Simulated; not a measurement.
# Simulated STM of Ta2NF2 MXene, 2 layers, AB, part 2 of 4

Wanted: filled- and empty-state images of Ta2NF2 MXene, 2 layers, AB.

Plane-wave DFT, PBE-D4, built-in PAW (the session's first sound run).

So far. Step 2 (Relaxing the slab): The lattice constant a goes from 3.155 to 3.285 Å.

## Step 3: Band densities for the images

This step: plane-wave DFT, PBE-D4, built-in PAW; Tersoff-Hamann images.

In the Tersoff-Hamann model the current follows the density of the states between the Fermi level and the bias, at the tip's place. That density is a faint tail, so the mesh is dense, empty bands are added and converged tightly, and narrow windows give the spectrum.

The cell differs from the one that the last finished run ended in (c 54.760 → 29.247 Å).

Input file input.yaml:

```yaml
crystal:
  lattice:
    - [3.2854653042, 0.0, 0.0]
    - [-1.6427326521, 2.8452964167, 0.0]
    - [0.0, 0.0, 29.2471244804]
  atoms:
    - { symbol: F, position: [0.3333333333, 0.6666666667, 0.2906268616] }
    - { symbol: Ta, position: [0.6666666667, 0.3333333333, 0.3362334829] }
    - { symbol: "N", position: [0.0, 0.0, 0.3701789229] }
    - { symbol: Ta, position: [0.3333333333, 0.6666666667, 0.4041718644] }
    - { symbol: F, position: [0.6666666667, 0.3333333333, 0.449627322] }
    - { symbol: F, position: [0.6666666667, 0.3333333333, 0.5503726672] }
    - { symbol: Ta, position: [0.0, 0.0, 0.5958281317] }
    - { symbol: "N", position: [0.3333333333, 0.6666666667, 0.6298210846] }
    - { symbol: Ta, position: [0.6666666667, 0.3333333333, 0.6637665149] }
    - { symbol: F, position: [0.0, 0.0, 0.7093731384] }
kpoints:
  mp_grid: { grid: [24, 24, 1] }
hamiltonian:
  xc: pbe
  dispersion: d4
scf:
  occupations: { method: fermi_dirac, width: 0.05 }
  convergence: { dr2_threshold: 1.0e-09 }
  n_extra_bands: 18
efield:
  axis: 3
  dipole_correction: true
  ramp_position: 0.97
  ramp_width: 0.06
output:
  band_densities:
    - { e_range: [-1.0, 0] }
    - { e_range: [-1.5, 0] }
    - { e_range: [-2.5, 0] }
    - { e_range: [0, 1.0] }
    - { e_range: [0, 1.5] }
    - { e_range: [0, 2.5] }
    - { e_range: [-3.0, -2.8] }
    - { e_range: [-2.8, -2.6] }
    - { e_range: [-2.6, -2.4] }
    - { e_range: [-2.4, -2.2] }
    - { e_range: [-2.2, -2.0] }
    - { e_range: [-2.0, -1.8] }
    - { e_range: [-1.8, -1.6] }
    - { e_range: [-1.6, -1.4] }
    - { e_range: [-1.4, -1.2] }
    - { e_range: [-1.2, -1.0] }
    - { e_range: [-1.0, -0.8] }
    - { e_range: [-0.8, -0.6] }
    - { e_range: [-0.6, -0.4] }
    - { e_range: [-0.4, -0.2] }
    - { e_range: [-0.2, 0.0] }
    - { e_range: [0.0, 0.2] }
    - { e_range: [0.2, 0.4] }
    - { e_range: [0.4, 0.6] }
    - { e_range: [0.6, 0.8] }
    - { e_range: [0.8, 1.0] }
    - { e_range: [1.0, 1.2] }
    - { e_range: [1.2, 1.4] }
    - { e_range: [1.4, 1.6] }
    - { e_range: [1.6, 1.8] }
    - { e_range: [1.8, 2.0] }
    - { e_range: [2.0, 2.2] }
    - { e_range: [2.2, 2.4] }
    - { e_range: [2.4, 2.6] }
    - { e_range: [2.6, 2.8] }
    - { e_range: [2.8, 3.0] }
  band_residual_tolerance: 0.0001
  dos: { projected: true, e_range: [-5, 4] }
  write_potential: true
  write_density: true
  volumetric_format: npy
basis:
  ecutwfc: "600 eV"
```

Started as:

```console
$ dft run input.yaml --threads 4 --pin off --max-ram 6144MiB --backend cpu --events-out ev --progress --plain --runs-dir out
```

Numbers of over 12 decimals in the logs are rounded to 6 here.

The program printed:

```text
[...]
Crystal: 10 atoms, lattice volume = 273.406 Å³
Basis set: ecut = 600 eV, 9237 PW (Γ)
Bands: 63, of which v1, the nominal top of the filled ones, is band 45 counted from 1 (44 counted from 0)
Symmetry: 6 space group operations
k-points: 61 of 576 (time reversal used)
[...]
SCF iter   1: F=—  HF=-43736.153218 eV  |F-HF|=—  |Δ(HF+E_count)|=         —  Δρ=7.28e-3  dr2=2.16e-1  ethr=1.77e-3  p=0.000 e·Å  D=1.01e-8 V/Å  ΔV_dip=-0.00 eV  dr2_dipole=2.17e-6  V_vac-E_F(+/−)=4.16/4.16 eV  ⟨swp⟩=7.6  Hψ=17502  notcnv=0  defer=360
efield: sawtooth ramp at fractional position 0.9700 (set: `efield.ramp_position`, or a place that a band, a saddle search or an elastic batch's reference lends), width 0.0600; the density the first Hamiltonian is built on has a dipole p = 0.000 e·Å; the dipole correction subtracts the counter field D = 1.01e-8 V/Å, which shifts the + side's vacuum level by -0.00 eV against the − side's; the planar-averaged density in the ramp window peaks in size at 3.4e-5 e/Å³
[...]
SCF iter   2: F=—  HF=-43736.127974 eV  |F-HF|=—  |Δ(HF+E_count)|=   2.52e-2  Δρ=3.11e-3  dr2=8.28e-2  ethr=2.40e-4  p=-0.000 e·Å  D=-9.50e-6 V/Å  ΔV_dip=0.00 eV  dr2_dipole=1.56e-6  V_vac-E_F(+/−)=3.56/3.56 eV  ⟨swp⟩=3.6  Hψ=7868  notcnv=0  defer=517
[...]
SCF iter   9: F=-43736.121268 eV  HF=-43736.121268 eV  |F-HF|=3.06e-10  |Δ(HF+E_count)|=   2.58e-9  Δρ=2.81e-7  dr2=1.18e-10  ethr=1.11e-12  p=-0.000 e·Å  D=-4.08e-9 V/Å  ΔV_dip=0.00 eV  dr2_dipole=1.55e-13  V_vac-E_F(+/−)=3.61/3.61 eV  ⟨swp⟩=19.2  Hψ=18873  notcnv=0
SCF 1 converged in 9 iterations: F = -43736.121268 eV  dr2 = 1.18e-10
[...]
NSCF: frozen V_eff on 12 k-points
efield: sawtooth ramp at fractional position 0.9700 (kept from the solve that this one continues, or follows in the run), width 0.0600; the density the first Hamiltonian is built on has a dipole p = -0.000 e·Å; the dipole correction subtracts the counter field D = -4.08e-9 V/Å, which shifts the + side's vacuum level by +0.00 eV against the − side's; the planar-averaged density in the ramp window peaks in size at 5.7e-7 e/Å³
[...]
SCF converged after 9 iterations
Free energy (F): -43736.121268 eV
[...]
Internal energy: -43736.093155 eV  (E = F + TS)
E sigma→0 (E₀):  -43736.107211 eV
Entropy (-TS):   -0.028113 eV (-2.811 meV/atom)
Fermi energy:    5.003378 eV
Dipole field:    D = -0.000000 V/Å  (p = -0.000001 e·Å, saw-weighted, corrected)
Work function:   Φ+ = 3.6078 eV   Φ− = 3.6077 eV
Levels:          The Fermi level and band energies are counted from a zero that moves with the ramp; work functions are not
[...]
--- Band table (eV; the first three rows and the last of 61) ---
  k-point 0: bands = [... 41 lower, 2.5911, 2.5914, 2.5914, 4.2355, 4.4337, 4.8555, 4.9792, 6.0932, ... 14 higher]
  k-point 1: bands = [... 41 lower, 2.5441, 2.6262, 2.6266, 4.2918, 4.4787, 4.9463, 5.0658, 6.0285, ... 14 higher]
  k-point 2: bands = [... 41 lower, 2.4223, 2.7296, 2.7302, 4.4376, 4.5878, 5.1861, 5.2887, 5.8735, ... 14 higher]
  k-point 60: bands = [... 41 lower, 3.3746, 3.3746, 3.4076, 3.4637, 3.4637, 7.0560, 7.0624, 7.0624, ... 14 higher]
--- Band densities, each state counted as filled ---
  window                                       electrons  max residual (eV)  cut levels
  e_range: [-1, 0]                              3.076389             5.2e-6           0
  e_range: [-1.5, 0]                            4.034722             5.2e-6           0
  e_range: [-2.5, 0]                            6.465278             5.2e-6           0
  e_range: [0, 1]                               3.937500             4.7e-5           0
  e_range: [0, 1.5]                             6.902778             4.7e-5           0
  e_range: [0, 2.5]                            15.934028             4.7e-5           0
  e_range: [-3, -2.8]                           0.833333             3.3e-6           0
  e_range: [-2.8, -2.6]                         0.333333             3.5e-6           0
  e_range: [-2.6, -2.4]                         0.388889             3.6e-6           0
  e_range: [-2.4, -2.2]                         0.125000             2.4e-6           0
  e_range: [-2.2, -2]                           0.416667             3.7e-6           0
  e_range: [-2, -1.8]                           0.875000             3.7e-6           0
  e_range: [-1.8, -1.6]                         0.395833             3.4e-6           0
  e_range: [-1.6, -1.4]                         0.604167             3.1e-6           0
  e_range: [-1.4, -1.2]                         0.291667             3.2e-6           0
  e_range: [-1.2, -1]                           0.416667             3.4e-6           0
  e_range: [-1, -0.8]                           0.291667             3.2e-6           0
  e_range: [-0.8, -0.6]                         0.420139             2.8e-6           0
  e_range: [-0.6, -0.4]                         0.565972             3.5e-6           0
  e_range: [-0.4, -0.2]                         0.979167             3.6e-6           0
  e_range: [-0.2, 0]                            0.819444             5.2e-6           0
  e_range: [0, 0.2]                             0.729167             4.5e-5           0
  e_range: [0.2, 0.4]                           0.833333             4.7e-5           0
  e_range: [0.4, 0.6]                           0.645833             4.4e-5           0
  e_range: [0.6, 0.8]                           0.916667             2.9e-5           0
  e_range: [0.8, 1]                             0.812500             3.1e-5           0
  e_range: [1, 1.2]                             0.940972             3.4e-5           0
  e_range: [1.2, 1.4]                           1.232639             2.9e-5           0
  e_range: [1.4, 1.6]                           1.666667             3.1e-5           0
  e_range: [1.6, 1.8]                           2.388889             3.4e-5           0
  e_range: [1.8, 2]                             2.229167             3.4e-5           0
  e_range: [2, 2.2]                             1.736111             3.5e-5           0
  e_range: [2.2, 2.4]                           1.385417             3.0e-5           0
  e_range: [2.4, 2.6]                           0.854167             3.1e-5           0
  e_range: [2.6, 2.8]                           1.336806             3.0e-5           0
  e_range: [2.8, 3]                             2.270833             3.4e-5           0
```

Wall time 66 s (4 threads of Arm Neoverse V2, shared host); peak memory 2.2 GiB; 4.3 min of CPU time.

Numbers from this step:

| Quantity | Value |
| --- | --- |
| energy at zero smearing | -43736.1072 eV |
| work function, upper face | 3.608 eV |
| dipole along the normal | -6.90e-7 e·Å |
| decay constant at -1 V | 1.039 Å⁻¹ |
| decay constant at -1.5 V | 1.043 Å⁻¹ |
| decay constant at -2.5 V | 1.050 Å⁻¹ |
| decay constant at +1 V | 0.8777 Å⁻¹ |
| decay constant at +1.5 V | 0.8743 Å⁻¹ |
| decay constant at +2.5 V | 0.7898 Å⁻¹ |

Tip height over the top atom over a1 and a2. Constant current at the density 1.326e-04 e/Å^3, sample bias +1 V.

Ten even steps from '_' (2.993 Å) to '@' (3.012 Å):
```
@@@@@@%%%%##**++==--::..........::--==++**##%%%%@@@@@@
@@@@%%%%##**++==--::::........::::--==++**##%%%%@@@@@@
@@%%%%##**++==----::..........::----==++**##%%%%@@@@@@
%%%%##**++====--::............::--====++**##%%%%%%%%%%
####**++====--::::..........::::--====++**######%%%%##
****++====--::::............::::--====++****##########
++++==----::::......__......::::----==++++************
====----::::......____......::::----====++++++++++++++
----::::........______........::::----================
::::::........________........::::::------------------
::..............................::::::::::----::::::::
....................................::::::::::::::....
......................................................
..........::::::::....................................
....::::::::::::::::::..........________________......
::::::------------::::::......__________________......
::------======------::::......________________......::
--================----::::....______________....::::--
==++++++++++++++====--::::....____________....::::--==
++************++++==--::::....__________....::::--==++
**##########****++==----::....________....::----==++**
##%%%%%%%%####**++==----::....______....::----==++**##
%%%%%%%%%%####**++==--::::....____....::::--==++**####
@@@@@@@@%%%%##**++==--::::..........::::--==++**##%%%%
@@@@@@@@%%%%##**++==--::............::--==++**##%%%%@@
@@@@@@@@%%####**++==--::..........::--==++**####%%@@@@
@@@@@@@@%%##**++==--::::........::::--==++**##%%@@@@@@
```
Columns: a1 from 0 to 0.963; rows upwards: a2 from 0 to 0.963.

Tip height over the top atom over a1 and a2. Constant current at the density 1.768e-05 e/Å^3, sample bias -1 V.

Ten even steps from '_' (2.954 Å) to '@' (3.024 Å):
```
@@@@%%%%%%####****++++==========++++****####%%%%%%@@@@
@@%%%%%%####**++++======----======++++**####%%%%%%@@@@
%%%%%%####**++====----::::::----====++**####%%%%%%%%%%
%%%%####**++==----::::::::::::----==++**####%%%%%%%%%%
%%####**++==--::::..........::::--==++**####%%%%%%%%%%
####**++==--::::....____....::::--==++**####%%%%%%%%%%
##**++==--::::..__________..::::--==++**####%%%%%%%%##
****++==--::..____________..::--==++****##%%%%%%%%%%##
**++==--::....__________....::--==++**####%%%%%%%%####
**++==--::..____________..::--==++**####%%%%%%%%%%####
++====::::..__________..::::====++**##%%%%%%%%%%%%##**
++==--::::....____....::::--==++**####%%%%%%%%%%####**
++==--::::..........::::--==++**####%%%%@@@@%%%%####**
++====--::::::::::::--====++**####%%%%@@@@@@%%%%####**
++====----::::::----====++**####%%%%@@@@@@@@%%%%####**
++++====--------====++++**####%%%%@@@@@@@@@@%%%%####**
**++++==========++++****####%%%%@@@@@@@@@@@@%%%%####**
****++++++++++++****######%%%%@@@@@@@@@@@@@@%%%%######
******************####%%%%%%@@@@@@@@@@@@@@@@%%%%%%####
####################%%%%%%@@@@@@@@@@@@@@@@@@%%%%%%####
################%%%%%%%%%%@@@@@@@@@@@@@@@@%%%%%%%%%%##
%%%%%%%%%%%%%%%%%%%%%%%%%%%%%%%%%%%%%%%%%%%%%%%%%%%%%%
%%%%%%%%%%%%%%%%%%%%%%%%%%%%%%%%%%%%%%%%%%%%%%%%%%%%%%
%%%%%%%%%%%%%%%%%%%%%%%%##############%%%%%%%%%%%%%%%%
@@@@@@%%%%%%%%%%%%########################%%%%%%%%%%%%
@@@@@@%%%%%%%%########**************########%%%%%%%%@@
@@@@@@%%%%%%####******++++++++++++******####%%%%%%@@@@
```
Columns: a1 from 0 to 0.963; rows upwards: a2 from 0 to 0.963.

Tip height over the top atom over a1 and a2. Constant current at the density 2.786e-07 e/Å^3, sample bias -1 V.

Ten even steps from '0' (4.995 Å) to '9' (5.007 Å):
```
998765543322212223345567899
987655432211111122345567899
876554322110001122345567888
765543211000000112345567787
655432110000000112345566776
554321100000000112345556665
543211000000000112345555555
432210000000000122345555555
332100000000000123345555554
321100000000001123445555544
321000000000001233455555543
221000000000012234455555443
211000000000112344555555443
221100000011223445555555443
221111111112234455555555443
322211112223344555555555443
332222222333445555555555443
333333333344455555555555444
444444444445555555555555544
555555555555555555555555555
555555555555555555555555555
666666555555555555555555555
777776655555555555555555566
888877655555444444455555677
999887655544444444445556788
999876555443333333445556789
999876554333222233345567899
```
Columns: a1 from 0 to 0.963; rows upwards: a2 from 0 to 0.963.

Tip height over the top atom over a1 and a2. Constant current at the density 1.884e-05 e/Å^3, sample bias -2.5 V.

Ten even steps from '_' (2.942 Å) to '@' (3.033 Å):
```
@@@@@@@@%%%%##****++==============++****##%%%%@@@@@@@@
@@@@@@%%%%##**++++====--------====++++**##%%%%@@@@@@@@
@@@@%%%%##**++====----::::::----====++**##%%%%@@@@@@@@
@@%%%%##**++==----::::....::::----==++**##%%%%@@@@@@@@
%%%%##**++==--::::..........::::--==++**##%%%%%%@@@@%%
%%##**++==--::::..________..::::--==++**##%%%%%%%%%%%%
##**++==--::::..__________..::::--==++**##%%%%%%%%%%%%
****++==--::..____________..::--==++****####%%%%%%####
**++==--::..______________..::--==++**####%%%%%%%%####
++====--::..____________..::--====++**####%%%%%%####**
++==--::....__________....::--==++****####%%%%####****
++==--::....________....::--==++++**####%%%%%%####**++
++==--::::..........::::--==++++**######%%%%######**++
++==----::::::::::::----==++++**######%%%%%%######**++
++====----::::::----====++++**######%%%%%%%%######**++
++======--------======++++**######%%%%%%%%%%######**++
++++++==========++++++****######%%%%%%%%%%%%######****
****++++++++++++********######%%%%%%%%%%%%%%######****
******************##########%%%%%%%%%%%%%%%%##########
########################%%%%%%%%%%%%%%%%%%%%%%########
%%%%%%%%%%%%%%%%##%%%%%%%%%%%%%%%%%%%%%%%%%%%%%%%%##%%
%%%%%%%%%%%%%%%%%%%%%%%%%%##############%%%%%%%%%%%%%%
@@@@@@@@@@%%%%%%%%%%%%####################%%%%%%%%%%%%
@@@@@@@@@@@@%%%%%%%%######################%%%%%%%%@@@@
@@@@@@@@@@@@%%%%######****************######%%%%@@@@@@
@@@@@@@@@@%%%%%%####****++++++++++****####%%%%%%@@@@@@
@@@@@@@@@@%%%%##****++++++++++++++++****##%%%%@@@@@@@@
```
Columns: a1 from 0 to 0.963; rows upwards: a2 from 0 to 0.963.

[end of part 2 of 4]

[Logs are printed without paths, hosts, clocks, repeated set-up lines and the standing remarks that a program may print on its own settings, such as how far it seeks lower states.]

[Hosts, paths, dates, database ids (printed as entryN), source tags and the programs' standing remarks are cut or masked in the printed files.]
